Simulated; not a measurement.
# Liquid SrI2 from DFT dynamics (135 atoms), the frame at 450 fs of a trajectory, stage 'brought to 900 K' (instantaneous temperature 1015 K)

The starting structure: 135 atoms (45 Sr, 90 I) packed at random in a cube at 4.01 g/cm³ and pushed apart as soft spheres, cations and anions kept from their own kind; a start for melting by ab initio MD, not an equilibrated structure. The density is the measured one of the melt at 900 K (4.0065 g/cm³).

This is the frame at 450 fs of a trajectory, stage 'brought to 900 K' (instantaneous temperature 1015 K). Method: Kohn-Sham DFT, PBE+D3(BJ), PAW (set soft_2, large core), plane waves; cutoff 420 eV, Γ point, fermi-dirac smearing of 0.078 eV; density 4.01 g/cm³.

Cell vectors (Å):

```
18.535 0.000 0.000
0.000 18.535 0.000
0.000 0.000 18.535
```

Positions in Å, forces in eV/Å:

```tsv
atom	x	y	z	fx	fy	fz
Sr1	9.474	2.016	9.681	-0.089	0.333	0.051
Sr2	0.146	5.073	9.726	0.244	0.100	-0.095
Sr3	10.139	16.289	18.374	0.474	-0.028	-0.720
Sr4	4.941	6.157	12.509	-0.322	-0.435	-0.453
Sr5	11.193	2.315	13.891	0.208	0.179	-0.453
Sr6	6.489	10.542	13.356	0.477	0.520	0.268
Sr7	16.296	12.806	14.474	-0.161	0.025	0.050
Sr8	18.155	9.134	1.309	0.273	0.040	0.111
Sr9	12.099	15.847	12.671	0.730	-0.156	0.663
Sr10	6.104	4.083	6.294	0.468	-0.142	-0.084
Sr11	8.119	5.743	16.277	0.575	-0.968	-0.017
Sr12	17.186	10.027	6.583	0.096	-0.059	-0.032
Sr13	7.064	0.555	14.564	0.198	0.759	0.468
Sr14	7.437	17.249	9.191	-0.234	-0.743	-0.112
Sr15	12.362	9.879	8.925	-0.168	-0.790	0.194
Sr16	16.381	0.643	7.425	-0.073	0.005	0.400
Sr17	11.417	16.679	3.497	0.089	0.294	0.605
Sr18	13.319	12.485	3.483	-0.272	-0.551	-0.360
Sr19	17.932	16.864	16.003	0.150	-0.675	-0.158
Sr20	15.048	5.158	6.614	-0.166	-0.108	-0.148
Sr21	4.103	1.657	8.854	-0.492	1.166	0.815
Sr22	6.065	12.970	9.779	-0.158	-0.323	0.556
Sr23	1.319	15.929	8.424	0.724	0.036	1.243
Sr24	2.029	13.557	0.583	-1.304	-0.782	0.032
Sr25	15.896	2.231	13.475	0.512	1.052	0.023
Sr26	3.218	9.365	8.563	-0.707	-0.578	0.457
Sr27	3.762	8.313	17.177	-0.680	0.690	1.079
Sr28	2.609	3.662	17.606	-0.007	-0.328	0.128
Sr29	3.591	6.287	4.497	-0.129	0.803	0.166
Sr30	6.833	1.218	2.127	0.253	0.263	0.029
Sr31	18.409	7.792	14.717	0.210	0.615	-0.890
Sr32	3.545	12.409	4.578	-0.127	-0.212	-0.282
Sr33	16.312	0.232	2.105	1.095	-0.326	-0.307
Sr34	13.839	2.121	17.602	0.102	-0.584	1.061
Sr35	3.713	14.544	13.644	-0.113	-0.697	-0.382
Sr36	2.747	17.556	1.351	0.181	0.394	0.381
Sr37	10.500	9.377	17.908	1.658	0.998	-0.492
Sr38	6.214	12.581	0.409	0.228	0.572	-0.426
Sr39	13.642	8.084	2.619	0.508	-0.687	-0.203
Sr40	11.204	2.654	4.733	-0.091	-0.385	0.526
Sr41	13.413	14.045	7.793	0.375	0.517	0.330
Sr42	13.975	7.558	14.887	-0.060	-0.423	0.700
Sr43	2.012	1.179	14.008	0.253	-0.136	-0.649
Sr44	8.702	7.323	6.803	0.700	-0.422	-0.294
Sr45	11.466	11.092	13.765	0.768	0.243	0.406
I46	11.583	13.880	15.494	-0.033	0.235	-0.435
I47	15.718	3.131	1.726	-0.586	0.616	-0.519
I48	13.386	8.729	12.201	0.576	0.389	-0.760
I49	8.600	16.631	15.736	-0.455	-0.073	-0.251
I50	0.166	3.534	14.823	-0.246	-0.132	0.512
I51	10.938	13.955	5.270	0.375	0.042	0.101
I52	1.886	7.542	11.475	0.160	0.079	-0.295
I53	6.457	13.381	3.376	-0.327	-0.230	0.397
I54	13.129	2.664	7.640	0.225	-0.078	-0.602
I55	3.405	18.066	7.016	-0.640	-1.468	-0.498
I56	3.942	10.690	1.260	-0.344	-0.338	-0.122
I57	12.277	7.097	7.250	-0.277	-0.234	0.174
I58	5.704	4.244	18.521	-0.137	0.752	-0.185
I59	13.409	4.144	15.550	0.016	0.223	-1.218
I60	11.750	1.015	1.134	-0.379	-0.560	0.488
I61	11.190	9.925	2.647	-0.418	0.457	-0.202
I62	15.212	11.285	8.813	-0.165	0.565	0.239
I63	10.978	14.792	9.955	-0.173	-0.386	-0.635
I64	6.081	0.784	11.155	0.475	-0.271	0.511
I65	1.063	14.099	15.714	-0.029	-0.034	0.457
I66	17.547	10.598	12.856	0.331	-0.723	-0.077
I67	15.957	7.293	8.823	0.001	-0.026	0.132
I68	16.033	3.348	10.091	0.028	-0.102	0.073
I69	5.718	7.212	7.496	-1.110	-0.121	0.197
I70	15.502	10.606	1.459	-0.854	0.298	-0.112
I71	1.038	12.120	7.833	0.154	-0.028	-0.106
I72	6.685	4.047	9.736	-0.549	0.293	-0.161
I73	15.025	16.480	9.589	-0.001	0.007	-0.678
I74	7.540	13.889	12.566	-0.334	-0.430	-0.090
I75	13.696	0.626	12.280	-0.410	-0.208	-0.669
I76	10.181	9.878	11.366	-0.935	0.365	-0.888
I77	10.461	18.424	6.208	-0.057	-0.327	-0.001
I78	4.413	3.087	14.728	0.616	-0.369	0.680
I79	14.281	9.782	5.363	-0.538	0.331	-0.157
I80	0.214	12.229	2.941	0.025	-0.452	-0.178
I81	18.188	16.653	6.160	-0.823	0.343	-0.784
I82	16.729	7.399	17.158	-0.585	-0.038	0.560
I83	4.599	17.419	14.170	-0.619	-0.067	0.085
I84	12.772	6.758	18.017	-0.089	0.652	0.515
I85	8.268	3.581	3.474	0.378	0.122	0.327
I86	12.993	14.936	1.260	-0.143	0.267	0.129
I87	4.395	15.733	10.393	0.049	-0.205	-0.145
I88	4.923	17.988	3.557	-0.167	-0.141	0.298
I89	8.330	16.616	2.362	0.421	0.437	0.168
I90	12.157	18.113	15.269	0.054	0.019	1.144
I91	0.719	1.216	9.361	0.047	-0.155	-0.388
I92	17.880	0.024	12.562	0.003	-0.373	0.777
I93	1.378	6.610	0.634	0.877	-0.364	0.167
I94	9.218	13.284	0.260	0.324	-0.419	-0.022
I95	15.505	14.810	16.718	0.124	0.385	-0.077
I96	2.260	9.356	4.482	0.312	-0.056	-0.202
I97	7.106	14.614	7.482	0.400	0.441	-0.462
I98	4.778	12.276	15.874	0.273	-0.460	-0.166
I99	6.632	8.922	10.685	-0.389	-0.451	0.007
I100	9.395	4.135	7.419	0.250	0.341	-1.035
I101	1.123	1.750	1.714	-0.260	0.259	0.076
I102	12.284	5.190	3.614	0.487	0.674	-0.193
I103	10.616	7.291	14.453	-0.086	-0.062	0.583
I104	2.584	6.212	15.317	0.028	-0.031	-0.288
I105	5.103	11.216	7.106	0.564	0.306	-0.035
I106	13.986	10.571	15.931	-0.151	0.181	0.129
I107	4.227	15.267	18.203	1.091	0.394	-0.404
I108	16.591	7.095	3.841	0.133	0.020	-0.181
I109	8.787	7.335	0.249	-1.259	-0.901	1.025
I110	16.264	5.988	13.240	-0.035	-0.170	-0.356
I111	2.881	4.357	7.279	0.062	-0.043	0.133
I112	5.769	0.509	17.974	-0.110	-0.440	-0.754
I113	6.681	0.944	6.862	0.599	0.103	0.307
I114	15.452	13.699	5.271	0.248	0.344	0.308
I115	6.977	7.329	4.017	-0.274	-0.253	-0.113
I116	1.164	10.275	16.547	0.136	-0.256	0.413
I117	3.990	3.376	3.675	0.461	-0.038	0.077
I118	3.845	11.263	11.898	-0.541	0.574	-0.333
I119	9.236	2.619	16.548	0.056	-0.156	-0.307
I120	17.413	2.912	5.403	-0.173	0.294	0.427
I121	2.121	0.114	17.041	-0.450	0.053	-1.031
I122	9.796	17.867	11.850	-0.726	0.912	-0.230
I123	14.239	13.429	12.089	-0.216	-0.109	0.225
I124	2.571	15.137	3.371	-0.032	-0.190	0.448
I125	14.456	0.285	4.496	-0.766	-0.460	0.414
I126	16.668	0.798	17.231	-0.420	0.425	-0.057
I127	0.931	15.098	12.150	-0.092	-0.041	-0.509
I128	0.566	7.501	7.001	0.779	-0.413	0.599
I129	9.680	10.122	6.961	0.237	0.970	0.184
I130	7.649	4.704	13.310	0.351	-0.322	-0.143
I131	8.745	10.656	15.585	0.037	0.292	0.169
I132	6.063	7.754	15.231	-0.021	0.661	-0.582
I133	2.759	3.618	11.635	-0.189	0.136	-0.659
I134	11.577	3.927	10.918	-0.330	-0.148	0.726
I135	18.209	16.171	1.004	-0.016	0.028	-0.274
```

Only the Γ point is sampled, in a cell whose shortest periodic width is 19 Å.

The r.m.s. force component is 0.460 eV/Å; the longest force, 2.00 eV/Å, acts on Sr37. The energy lies 61.5 meV/atom below that of the first step of this run.

Measured cost: 3 min on 1 × NVIDIA GB200 with 32 threads of Arm Neoverse V2, shared host (dynamics of 200 steps, PBE+D3(BJ), SrI2, 135 atoms, k-mesh 1×1×1, cutoff 420 eV).

[Logs are printed without paths, hosts, clocks, repeated set-up lines and the standing remarks that a program may print on its own settings, such as how far it seeks lower states.]

[Hosts, paths, dates, database ids (printed as entryN), source tags and the programs' standing remarks are cut or masked in the printed files.]
